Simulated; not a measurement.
Entries from a set of simulations; values are calculated unless marked as measured.

```cif
data_wses
_symmetry_space_group_name_H-M 'P 1'
_symmetry_Int_Tables_number 1
_cell_length_a 3.2165
_cell_length_b 3.2165
_cell_length_c 46.1772
_cell_angle_alpha 90.000
_cell_angle_beta 90.000
_cell_angle_gamma 120.000
_cell_volume 413.74
loop_
_atom_site_label
_atom_site_type_symbol
_atom_site_fract_x
_atom_site_fract_y
_atom_site_fract_z
_atom_site_occupancy
Se1 Se 0.33333 0.66667 0.19490 1
W2 W 0.00000 0.00000 0.23217 1
S3 S 0.33333 0.66667 0.26556 1
Se4 Se 0.00000 0.00000 0.32990 1
W5 W 0.33333 0.66667 0.36712 1
S6 S 0.00000 0.00000 0.40048 1
Se7 Se 0.33333 0.66667 0.46483 1
W8 W 0.00000 0.00000 0.50204 1
S9 S 0.33333 0.66667 0.53540 1
Se10 Se 0.00000 0.00000 0.59970 1
W11 W 0.33333 0.66667 0.63692 1
S12 S 0.00000 0.00000 0.67026 1
Se13 Se 0.33333 0.66667 0.73447 1
W14 W 0.00000 0.00000 0.77168 1
S15 S 0.33333 0.66667 0.80510 1
_calc_subject '5-layer 2H-WSSe (2H stacking) in a perpendicular field'
_calc_method 'plane-wave DFT, PBE-D3(BJ), built-in PAW (and 1 further level or step)'
_calc_program 'unnamed code'
_calc_settings_of_one_run 'cutoff 420 eV, 18×18×1 k-mesh, Fermi-Dirac occupations, smearing width 0.02585 eV, 5 layers, stack 5-layer 2H-WSSe (2H stacking), PAW set soft 2'
_calc_cost '6 runs, 44 min in all on 4 threads of Arm Neoverse V1, shared host (the runs of this entry)'
_calc_notes 'The program’s warnings: xc potential rough in thin density. There is no gap over 0.03 eV, with or without the field. The main runs have no spin polarisation; a magnetic state could lie lower and would change these results. Spin-orbit coupling is left out, which matters for the bands of elements this heavy.'
_calc_gap_without_field 'none'
_calc_work_function_upper_face '5.64 eV'
_calc_step_between_the_vacuum_levels '2.28 eV'
_calc_equivalent_conductor_thickness_atoms_held '30.1 Å'
```

[Logs are printed without paths, hosts, clocks, repeated set-up lines and the standing remarks that a program may print on its own settings, such as how far it seeks lower states.]

[Hosts, paths, dates, database ids (printed as entryN), source tags and the programs' standing remarks are cut or masked in the printed files.]

[Maps of the electrostatic potential energy from the program leave out the sawtooth potential of an applied field or a dipole correction, so their vacuum need not be flat; planar profiles and work functions include it.]
